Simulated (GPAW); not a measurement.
# Screening of a field by 1T-PdS2 monolayer

How does 1T-PdS2 monolayer screen a perpendicular field?

Main program and level: GPAW 26.7.0; GPAW, PAW setups; layer in a repeated cell with vacuum, relaxation of atoms and in-plane cell, in the first sound run; inputs show where later runs differ.

### Step 1. Starting point

The cell holds 3 atoms: 2 S and 1 Pd. Its edges and angles: a = 3.550 Å, b = 3.550 Å, c = 20.178 Å, α = 90.0°, β = 90.0°, γ = 120.0°. Vacuum lies along c.

### Step 2. Relaxation

The atoms are relaxed first, since the surface dipole, and with it the work function, follows the positions of the outer layers.

Input file run.py:

```python
import json
import numpy as np
from ase import Atoms
from ase.filters import FrechetCellFilter
from ase.optimize import BFGS
from gpaw import GPAW, PW

slab = Atoms(
    ['S', 'Pd', 'S'],
    positions=[
        [1.77500, 1.02480, 9.00000],
        [0.00000, 0.00000, 10.08913],
        [-0.00000, 2.04959, 11.17826]],
    cell=[[3.55, 0.0, 0.0], [-1.775, 3.07439, 0.0], [0.0, 0.0, 20.1783]],
    pbc=[True, True, True])

slab.calc = GPAW(mode=PW(600), xc='PBE', kpts={'size': (9, 9, 1), 'gamma': True},
                 occupations={'name': 'fermi-dirac', 'width': 0.05}, nbands='160%',
                 convergence={'density': 1e-05}, maxiter=200,
                 symmetry={'tolerance': 1e-3}, txt='slab.txt')
result = {}
# The in-plane cell is free; stress needs a cell that repeats along all three vectors
path = []
opt = BFGS(FrechetCellFilter(slab, mask=[1, 1, 0, 0, 0, 1]), maxstep=0.2)
opt.attach(lambda: path.append((slab.get_potential_energy(), slab.positions.tolist(), slab.get_forces().tolist())))
result['relaxed'] = bool(opt.run(fmax=0.02, steps=45))
result['path'] = path
result['cell'] = slab.cell.tolist()
print('in-plane lattice', slab.cell.cellpar().round(4)[[0, 1, 5]])
energy = slab.get_potential_energy()
fermi = slab.calc.get_fermi_level()
v = slab.calc.get_electrostatic_potential().mean((0, 1)) - fermi
n = slab.calc.get_pseudo_density().mean((0, 1))
L = slab.cell[2, 2]
z = np.arange(len(v)) * L / len(v)
low, high = slab.positions[:, 2].min(), slab.positions[:, 2].max()
below, above = np.interp([low - 6.8, high + 6.8], z, v)
slopes = [np.interp(x, z, np.gradient(v, z)) for x in (low - 6.8, high + 6.8)]
eps = np.array([[slab.calc.get_eigenvalues(k, s) for k in range(len(slab.calc.get_ibz_k_points()))]
                for s in range(slab.calc.get_number_of_spins())]) - fermi
top, bottom = eps[eps < 0].max(), eps[eps > 0].min()
dipole = slab.get_dipole_moment()[2]
print(f'energy {energy:.4f} eV, Fermi level {fermi:.4f} eV, dipole {dipole:.5f} e A')
print(f'potential 6.8 A off the faces, from the Fermi level: lower {below:.4f} eV, upper {above:.4f} eV')
print(f'slope of the potential there: lower {slopes[0]:.5f}, upper {slopes[1]:.5f} eV/A')
print(f'nearest levels on the mesh: {top:.4f} and {bottom:.4f} eV')
print('magnetic moment', round(slab.get_magnetic_moment(), 3))
result.update(energy=energy, fermi=fermi, dipole=dipole, below=below, above=above, slopes=slopes, edges=[top, bottom],
              z=z.tolist(), v=v.tolist(), n=n.tolist(), positions=slab.positions.tolist(),
              forces=slab.get_forces(apply_constraint=False).tolist(), moments=slab.get_magnetic_moments().tolist())
json.dump(result, open('result.json', 'w'))
```

The run is started by

```sh
$ OMP_NUM_THREADS=1 OPENBLAS_NUM_THREADS=1 python run.py
```

Output:

```text
Step          Energy          fmax
BFGS:    0      -12.289814        1.841008
BFGS:    1      -12.419352        1.309716
BFGS:    2      -12.540872        0.345193
BFGS:    3      -12.546834        0.240983
BFGS:    4      -12.551720        0.302644
BFGS:    5      -12.559879        0.312459
BFGS:    6      -12.567095        0.210748
BFGS:    7      -12.570273        0.069896
BFGS:    8      -12.570722        0.012256
in-plane lattice [  3.5537   3.5537 120.    ]
energy -12.5707 eV, Fermi level -2.7037 eV, dipole -0.00038 e A
potential 6.8 A off the faces, from the Fermi level: lower 5.7265 eV, upper 5.7277 eV
slope of the potential there: lower -0.00030, upper -0.00032 eV/A
nearest levels on the mesh: -0.6207 and 0.6066 eV
magnetic moment 0.0
```

It took 6.1 min on 1 thread of Arm Neoverse V2, shared host; peak memory 0.4 GiB.

Numbers from this step:

```yaml
dipole_along_the_normal: -3.75e-4 e·Å
levels_nearest_the_fermi_level_on_the_mesh: -0.6207, 0.6066 eV from the Fermi level
```

Table of electrostatic potential energy of an electron (without an applied field's), less the Fermi level, planar mean by z:

z (Å), electrostatic potential energy of an electron (without an applied field's), less the Fermi level, planar mean (eV) and a bar from the least value:
```
      0.0        5.7 ##############################
      0.5        5.7 ##############################
      1.0        5.7 ##############################
      1.5        5.7 ##############################
      2.0        5.7 ##############################
      2.5        5.7 ##############################
      3.0        5.7 ##############################
      3.5        5.7 ##############################
      4.0        5.7 ##############################
      4.5        5.7 ##############################
      5.0        5.7 ##############################
      5.5        5.7 ##############################
      6.0        5.7 ##############################
      6.5        5.7 ##############################
      7.0        5.6 ##############################
      7.5        5.1 #############################
      8.0        2.7 #########################
      8.5       -6.7 ###########
      9.0      -13.3 
      9.5       -7.2 ##########
     10.0      -13.6 
     10.5       -9.1 #######
     11.0       -9.6 ######
     11.5      -11.9 ###
     12.0        0.6 ######################
     12.5        4.6 ############################
     13.0        5.5 ##############################
     13.5        5.7 ##############################
     14.0        5.7 ##############################
     14.5        5.7 ##############################
     15.0        5.7 ##############################
     15.5        5.7 ##############################
     16.0        5.7 ##############################
     16.5        5.7 ##############################
     17.0        5.7 ##############################
     17.5        5.7 ##############################
     18.0        5.7 ##############################
     18.5        5.7 ##############################
     19.0        5.7 ##############################
     19.5        5.7 ##############################
     20.0        5.7 ##############################
```

Pseudo valence density, planar mean against z:

```csv
z (Å),"pseudo valence density, planar mean (e/Å³)"
5,1.9e-5
6,3.5e-4
7,0.00736
8,0.150
9,0.403
10,1.61
11,0.472
12,0.223
13,0.0128
14,6.0e-4
15,3.2e-5
```

The relaxation lowered the energy of the cell by 0.281 eV (energies extrapolated to zero smearing; the optimiser's log prints free energies). The largest force left on a free atom is 0.012 eV/Å.

### Step 3. Plane waves, PBE

The work function is the vacuum plateau of the electrostatic potential less the Fermi level; a dipole layer lets the two faces have plateaus of their own.

This step: GPAW, PAW setups; slab in vacuum (GPAW 26.7.0).

The cell differs from the one that the last finished run ended in (c 20.178 → 20.491 Å).

Edit run.py of step 2 so:

```diff
@@ -3,4 +3,2 @@
 from ase import Atoms
-from ase.filters import FrechetCellFilter
-from ase.optimize import BFGS
 from gpaw import GPAW, PW
@@ -10,21 +8,14 @@
     positions=[
-        [1.77500, 1.02480, 9.00000],
-        [0.00000, 0.00000, 10.08913],
-        [-0.00000, 2.04959, 11.17826]],
-    cell=[[3.55, 0.0, 0.0], [-1.775, 3.07439, 0.0], [0.0, 0.0, 20.1783]],
-    pbc=[True, True, True])
+        [1.77683, 1.02586, 9.00000],
+        [-0.00000, -0.00000, 10.24574],
+        [-0.00000, 2.05171, 11.49148]],
+    cell=[[3.55367, 0.0, 0.0], [-1.77683, 3.07757, 0.0], [0.0, 0.0, 20.4915]],
+    pbc=[True, True, False])
 
-slab.calc = GPAW(mode=PW(600), xc='PBE', kpts={'size': (9, 9, 1), 'gamma': True},
+slab.calc = GPAW(mode=PW(400), xc='PBE', kpts={'size': (9, 9, 1), 'gamma': True},
                  occupations={'name': 'fermi-dirac', 'width': 0.05}, nbands='160%',
                  convergence={'density': 1e-05}, maxiter=200,
+                 poissonsolver={'dipolelayer': 'xy'},
                  symmetry={'tolerance': 1e-3}, txt='slab.txt')
 result = {}
-# The in-plane cell is free; stress needs a cell that repeats along all three vectors
-path = []
-opt = BFGS(FrechetCellFilter(slab, mask=[1, 1, 0, 0, 0, 1]), maxstep=0.2)
-opt.attach(lambda: path.append((slab.get_potential_energy(), slab.positions.tolist(), slab.get_forces().tolist())))
-result['relaxed'] = bool(opt.run(fmax=0.02, steps=45))
-result['path'] = path
-result['cell'] = slab.cell.tolist()
-print('in-plane lattice', slab.cell.cellpar().round(4)[[0, 1, 5]])
 energy = slab.get_potential_energy()
```

Output:

```text
energy -12.5065 eV, Fermi level -2.7507 eV, dipole -0.00017 e A
potential 6.8 A off the faces, from the Fermi level: lower 5.7271 eV, upper 5.7302 eV
slope of the potential there: lower -0.00003, upper 0.00003 eV/A
nearest levels on the mesh: -0.6218 and 0.6075 eV
magnetic moment 0.0
```

It took 29 s on 1 thread; peak memory 0.2 GiB.

Numbers from this step:

- dipole along the normal: -1.68e-4 e·Å
- levels nearest the Fermi level on the mesh: -0.6218, 0.6075 eV from the Fermi level
- upper work function: 5.730 eV
- lower work function: 5.727 eV
- upper ionisation energy: 6.352 eV

Table of electrostatic potential energy of an electron (without an applied field's), less the Fermi level, planar mean by z:

```csv
z (Å),"electrostatic potential energy of an electron (without an applied field's), less the Fermi level, planar mean (eV)"
0.0,5.73
0.5,5.73
1.0,5.73
1.5,5.73
2.0,5.73
2.5,5.73
3.0,5.73
3.5,5.73
4.0,5.73
4.5,5.73
5.0,5.73
5.5,5.73
6.0,5.72
6.5,5.71
7.0,5.64
7.5,5.32
8.0,3.86
8.5,-2.57
9.0,-14.5
9.5,-7.31
10.0,-11.7
10.5,-11.5
11.0,-7.40
11.5,-14.5
12.0,-2.38
12.5,3.91
13.0,5.34
13.5,5.64
14.0,5.71
14.5,5.73
15.0,5.73
15.5,5.73
16.0,5.73
16.5,5.73
17.0,5.73
17.5,5.73
18.0,5.73
18.5,5.73
19.0,5.73
19.5,5.73
20.0,5.73
```

Table of pseudo valence density, planar mean by z:

```csv
z (Å),"pseudo valence density, planar mean (e/Å³)"
0.00,0
0.64,0
1.07,0
1.71,0
2.13,0
2.77,0
3.20,0
3.84,0
4.48,2.8e-6
4.91,9.4e-6
5.55,5.8e-5
5.98,2.0e-4
6.62,0.00137
7.04,0.00504
7.68,0.0373
8.32,0.218
8.75,0.344
9.39,0.491
9.82,0.811
10.46,1.37
10.89,0.557
11.53,0.333
11.95,0.308
12.59,0.0715
13.23,0.00977
13.66,0.00261
14.30,3.8e-4
14.73,1.1e-4
15.37,1.7e-5
15.80,5.1e-6
16.44,0
17.08,0
17.50,0
18.14,0
18.57,0
19.21,0
19.64,0
20.28,0
```

The layer is gapped, so the Fermi level lies somewhere inside the gap, set by smearing and numerics, and these work functions are no property of the material; the band edges below the vacuum level are. The potential is flat to 3.0e-5 eV/Å where it is read, so the vacuum is wide enough.

### Step 4. In a field

A uniform field along the normal polarises the slab; the atoms stay fixed, so this is the electronic response alone.

Edit run.py of step 3 so:

```diff
@@ -4,2 +4,3 @@
 from gpaw import GPAW, PW
+from gpaw.external import ConstantElectricField
 
@@ -18,2 +19,3 @@
                  poissonsolver={'dipolelayer': 'xy'},
+                 external=ConstantElectricField(-0.2, [0, 0, 1]),
                  symmetry={'tolerance': 1e-3}, txt='slab.txt')
```

Output:

```text
energy -12.5120 eV, Fermi level -2.7525 eV, dipole -0.05452 e A
potential 6.8 A off the faces, from the Fermi level: lower 5.2801 eV, upper 6.1821 eV
slope of the potential there: lower -0.00002, upper 0.00003 eV/A
nearest levels on the mesh: -0.6219 and 0.6074 eV
magnetic moment 0.0
```

Run time: 2 min. Hardware: 1 thread; peak memory 0.27 GiB.

Numbers from this step:

| Item | Value |
| --- | --- |
| dipole along the normal | -0.05452 e·Å |
| levels nearest the Fermi level on the mesh | -0.6219, 0.6074 eV from the Fermi level |
| potential below the slab, the applied field's own ramp left out | 5.280 eV from the Fermi level |
| potential above the slab, the applied field's own ramp left out | 6.182 eV from the Fermi level |

Electrostatic potential energy of an electron (without an applied field's), less the Fermi level, planar mean against z:

z (Å), electrostatic potential energy of an electron (without an applied field's), less the Fermi level, planar mean (eV) and a bar from the least value:
```
      0.0        5.7 #############################
      0.5        5.3 #############################
      1.0        5.3 #############################
      1.5        5.3 #############################
      2.0        5.3 #############################
      2.5        5.3 #############################
      3.0        5.3 #############################
      3.5        5.3 #############################
      4.0        5.3 #############################
      4.5        5.3 #############################
      5.0        5.3 #############################
      5.5        5.3 #############################
      6.0        5.3 #############################
      6.5        5.3 #############################
      7.0        5.2 #############################
      7.5        4.9 ############################
      8.0        3.5 ##########################
      8.5       -2.9 #################
      9.0      -14.7 
      9.5       -7.5 ##########
     10.0      -11.7 ####
     10.5      -11.5 #####
     11.0       -7.2 ###########
     11.5      -14.2 #
     12.0       -2.1 ##################
     12.5        4.3 ###########################
     13.0        5.8 #############################
     13.5        6.1 ##############################
     14.0        6.2 ##############################
     14.5        6.2 ##############################
     15.0        6.2 ##############################
     15.5        6.2 ##############################
     16.0        6.2 ##############################
     16.5        6.2 ##############################
     17.0        6.2 ##############################
     17.5        6.2 ##############################
     18.0        6.2 ##############################
     18.5        6.2 ##############################
     19.0        6.2 ##############################
     19.5        6.2 ##############################
     20.0        6.2 ##############################
```

The dipole is now -0.0545 e Å, against -1.7e-4 in the run without a field.

### Step 5. In a field

Edit run.py of step 4 so:

```diff
@@ -19,3 +19,3 @@
                  poissonsolver={'dipolelayer': 'xy'},
-                 external=ConstantElectricField(-0.2, [0, 0, 1]),
+                 external=ConstantElectricField(-0.1, [0, 0, 1]),
                  symmetry={'tolerance': 1e-3}, txt='slab.txt')
```

Output:

```text
energy -12.5079 eV, Fermi level -2.7511 eV, dipole -0.02725 e A
potential 6.8 A off the faces, from the Fermi level: lower 5.5037 eV, upper 5.9547 eV
slope of the potential there: lower -0.00003, upper 0.00003 eV/A
nearest levels on the mesh: -0.6218 and 0.6075 eV
magnetic moment 0.0
```

The job ended after 2 min (1 thread; peak memory 0.27 GiB).

Numbers from this step:

- dipole along the normal: -0.02725 e·Å
- levels nearest the Fermi level on the mesh: -0.6218, 0.6075 eV from the Fermi level
- potential below the slab, the applied field's own ramp left out: 5.504 eV from the Fermi level
- potential above the slab, the applied field's own ramp left out: 5.955 eV from the Fermi level

Electrostatic potential energy of an electron (without an applied field's), less the Fermi level, planar mean against z:

```csv
z (Å),"electrostatic potential energy of an electron (without an applied field's), less the Fermi level, planar mean (eV)"
0.0,5.73
0.5,5.50
1.0,5.50
1.5,5.50
2.0,5.50
2.5,5.50
3.0,5.50
3.5,5.50
4.0,5.50
4.5,5.50
5.0,5.50
5.5,5.50
6.0,5.50
6.5,5.48
7.0,5.42
7.5,5.11
8.0,3.67
8.5,-2.74
9.0,-14.6
9.5,-7.38
10.0,-11.7
10.5,-11.5
11.0,-7.32
11.5,-14.3
12.0,-2.22
12.5,4.10
13.0,5.55
13.5,5.86
14.0,5.93
14.5,5.95
15.0,5.95
15.5,5.95
16.0,5.95
16.5,5.95
17.0,5.95
17.5,5.95
18.0,5.95
18.5,5.95
19.0,5.95
19.5,5.95
20.0,5.95
```

The dipole is now -0.0273 e Å, against -1.7e-4 in the run without a field.

### Step 6. Field on

Edit run.py of step 5 so:

```diff
@@ -19,3 +19,3 @@
                  poissonsolver={'dipolelayer': 'xy'},
-                 external=ConstantElectricField(-0.1, [0, 0, 1]),
+                 external=ConstantElectricField(-0.05, [0, 0, 1]),
                  symmetry={'tolerance': 1e-3}, txt='slab.txt')
```

Output:

```text
energy -12.5068 eV, Fermi level -2.7508 eV, dipole -0.01363 e A
potential 6.8 A off the faces, from the Fermi level: lower 5.6160 eV, upper 5.8415 eV
slope of the potential there: lower -0.00003, upper 0.00003 eV/A
nearest levels on the mesh: -0.6218 and 0.6075 eV
magnetic moment 0.0
```

Elapsed: 1.9 min, on 1 thread; peak memory 0.27 GiB.

### Step 7. In a field

Edit run.py of step 6 so:

```diff
@@ -19,3 +19,3 @@
                  poissonsolver={'dipolelayer': 'xy'},
-                 external=ConstantElectricField(-0.05, [0, 0, 1]),
+                 external=ConstantElectricField(0.05, [0, 0, 1]),
                  symmetry={'tolerance': 1e-3}, txt='slab.txt')
```

Output:

```text
energy -12.5068 eV, Fermi level -2.7508 eV, dipole 0.01363 e A
potential 6.8 A off the faces, from the Fermi level: lower 5.8415 eV, upper 5.6160 eV
slope of the potential there: lower -0.00003, upper 0.00003 eV/A
nearest levels on the mesh: -0.6218 and 0.6075 eV
magnetic moment 0.0
```

Wall time 2 min (1 thread); peak memory 0.27 GiB.

The electrostatic potential energy of an electron (without an applied field's), less the Fermi level, planar mean by z:

```csv
z (Å),"electrostatic potential energy of an electron (without an applied field's), less the Fermi level, planar mean (eV)"
0.0,5.73
0.5,5.84
1.0,5.84
1.5,5.84
2.0,5.84
2.5,5.84
3.0,5.84
3.5,5.84
4.0,5.84
4.5,5.84
5.0,5.84
5.5,5.84
6.0,5.84
6.5,5.82
7.0,5.75
7.5,5.43
8.0,3.96
8.5,-2.49
9.0,-14.4
9.5,-7.27
10.0,-11.7
10.5,-11.6
11.0,-7.44
11.5,-14.5
12.0,-2.47
12.5,3.81
13.0,5.23
13.5,5.53
14.0,5.60
14.5,5.61
15.0,5.61
15.5,5.62
16.0,5.62
16.5,5.62
17.0,5.62
17.5,5.62
18.0,5.62
18.5,5.62
19.0,5.62
19.5,5.62
20.0,5.62
```

### Step 8. In a field

Edit run.py of step 7 so:

```diff
@@ -19,3 +19,3 @@
                  poissonsolver={'dipolelayer': 'xy'},
-                 external=ConstantElectricField(0.05, [0, 0, 1]),
+                 external=ConstantElectricField(0.1, [0, 0, 1]),
                  symmetry={'tolerance': 1e-3}, txt='slab.txt')
```

Output:

```text
energy -12.5079 eV, Fermi level -2.7511 eV, dipole 0.02725 e A
potential 6.8 A off the faces, from the Fermi level: lower 5.9547 eV, upper 5.5037 eV
slope of the potential there: lower -0.00003, upper 0.00003 eV/A
nearest levels on the mesh: -0.6218 and 0.6075 eV
magnetic moment 0.0
```

Elapsed: 2 min, on 1 thread; peak memory 0.27 GiB.

The dipole is now 0.0273 e Å, against -1.7e-4 in the run without a field.

### Step 9. In a field

Edit run.py of step 8 so:

```diff
@@ -19,3 +19,3 @@
                  poissonsolver={'dipolelayer': 'xy'},
-                 external=ConstantElectricField(0.1, [0, 0, 1]),
+                 external=ConstantElectricField(0.2, [0, 0, 1]),
                  symmetry={'tolerance': 1e-3}, txt='slab.txt')
```

Output:

```text
energy -12.5120 eV, Fermi level -2.7525 eV, dipole 0.05452 e A
potential 6.8 A off the faces, from the Fermi level: lower 6.1821 eV, upper 5.2801 eV
slope of the potential there: lower -0.00003, upper 0.00002 eV/A
nearest levels on the mesh: -0.6219 and 0.6074 eV
magnetic moment 0.0
```

Run time: 2 min. Hardware: 1 thread; peak memory 0.27 GiB.

The dipole is now 0.0545 e Å, against -1.7e-4 in the run without a field.

(Continued in part 2 of 2.)

[Logs are printed without paths, hosts, clocks, repeated set-up lines and the standing remarks that a program may print on its own settings, such as how far it seeks lower states.]

[Hosts, paths, dates, database ids (printed as entryN), source tags and the programs' standing remarks are cut or masked in the printed files.]
